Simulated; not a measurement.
Computed results, one entry a study.

```
Ag wire along [100], 24 atoms a period: bands along the axis
1.0
    17.17500    0.00000    0.00000
     0.00000   17.17500    0.00000
     0.00000    0.00000    3.82805
Ag
24
Direct
  0.19429 0.43855 0.00000
  0.31423 0.31423 0.00000
  0.31332 0.56341 0.00000
  0.43855 0.19429 0.00000
  0.43776 0.43776 0.00000
  0.43659 0.68668 0.00000
  0.56341 0.31332 0.00000
  0.56224 0.56224 0.00000
  0.56145 0.80571 0.00000
  0.68668 0.43659 0.00000
  0.68577 0.68577 0.00000
  0.80571 0.56145 0.00000
  0.19429 0.56145 0.50000
  0.31332 0.43659 0.50000
  0.31423 0.68577 0.50000
  0.43659 0.31332 0.50000
  0.43776 0.56224 0.50000
  0.43855 0.80571 0.50000
  0.56145 0.19429 0.50000
  0.56224 0.43776 0.50000
  0.56341 0.68668 0.50000
  0.68577 0.31423 0.50000
  0.68668 0.56341 0.50000
  0.80571 0.43855 0.50000
# method: DFT PBE, plane waves, PAW; relaxation of a wire's period; PAW set soft_1 (and 1 further level or step)
# program: unnamed code
# settings of one run: cutoff 420 eV, 1×1×20 k-mesh, Fermi-Dirac occupations, smearing width 0.05 eV, PAW set soft 1
# cost: 2 runs, 25 min in all on 4 threads of Arm Neoverse V1, shared host (the runs of this entry)
# notes: Values taken over the cell’s volume include its vacuum.
# cell length, PBE: 3.828 Å
# ballistic conductance by band crossings, a lower bound, PBE: 9 G₀
```

[Logs are printed without paths, hosts, clocks, repeated set-up lines and the standing remarks that a program may print on its own settings, such as how far it seeks lower states.]

[Hosts, paths, dates, database ids (printed as entryN), source tags and the programs' standing remarks are cut or masked in the printed files.]
